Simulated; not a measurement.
# 2H-WSTe 5 layers, 2H (AA'): dipole of the cell against applied field, fitted and tested on a withheld row

System: 2H-WSTe 5 layers, 2H (AA'), 5 Te, 5 W and 5 S in the cell. Cell as run: a = 3.323, b = 3.323, c = 47.166 Å, angles 90.0, 90.0, 120.0°, 15 atoms. From the study “5-layer 2H-WSTe (2H stacking) in a perpendicular field”.

Method: plane-wave DFT, PBE-D3(BJ), built-in PAW; response to a field along the normal, atoms held. The program's warnings: vacuum below Fermi and xc potential rough in thin density. There is no gap over 0.03 eV, with or without the field. The main runs have no spin polarisation; a magnetic state could lie lower and would change these results. Spin-orbit coupling is left out, which matters for the bands of elements this heavy.

Computed values, one withheld:

| applied field (V/Å) | dipole of the cell (e·Å) |
| --- | --- |
| -0.1 | -0.3037 |
| 0 | ? |
| 0.1 | 0.0306 |
| 0.2 | 0.1979 |
| 0.3 | 0.3652 |

Q: Choose a law, fit it, and give the withheld dipole of the cell (applied field = 0 V/Å).

**Law.** In a weak field the induced dipole is proportional to the field, so the points should lie on a straight line whose intercept is the permanent dipole. In symbols, p = c0 + c1 F, with dipole of the cell in e·Å.

**Fit.** Least squares on 4 rows: the means are 0.125 for F and 0.0725 for the value; the sums about the means are Sxx = 0.0875 and Sxy = 0.14632. So c1 = Sxy/Sxx = 1.67223 and c0 = 0.0725 − c1 × 0.125 = -0.136529.

| applied field (V/Å) | computed | fit | computed − fit |
| --- | --- | --- | --- |
| -0.1 | -0.3037 | -0.30375 | 0.00005 |
| 0.1 | 0.0306 | 0.03069 | -0.00009 |
| 0.2 | 0.1979 | 0.19792 | -0.00002 |
| 0.3 | 0.3652 | 0.36514 | 0.00006 |

The slope, 1.67 e Å²/V, is the response of the cell; times 14.40 eV Å it is a polarisability volume α of 24.1 Å³. Over the cell's area of 9.56 Å², 4πα/A = 31.7 Å, which in a slab model is d (1 − 1/ε).

**Prediction.** At applied field = 0 V/Å the law predicts -0.13653 e·Å. The computed value is -0.1366 e·Å, within one unit of its last digit of the prediction. The row lies between fitted rows, so this is an interpolation. The miss is of the size of the rounding of the printed values.

Measured cost of this study's runs, whether or not they are used above (PBE-D3(BJ), TeWS, 15 atoms, k-mesh 18×18×1, cutoff 420 eV), all on 4 threads of Arm Neoverse V1, shared host:

| run | runs | wall time |
| --- | --- | --- |
| SCF, bands and DOS | 1 | 3.5 min |
| SCF and bands | 4 | 3.2 to 3.3 min each |

[Hosts, paths, dates, database ids (printed as entryN), source tags and the programs' standing remarks are cut or masked in the printed files.]

[Maps of the electrostatic potential energy from the program leave out the sawtooth potential of an applied field or a dipole correction, so their vacuum need not be flat; planar profiles and work functions include it.]
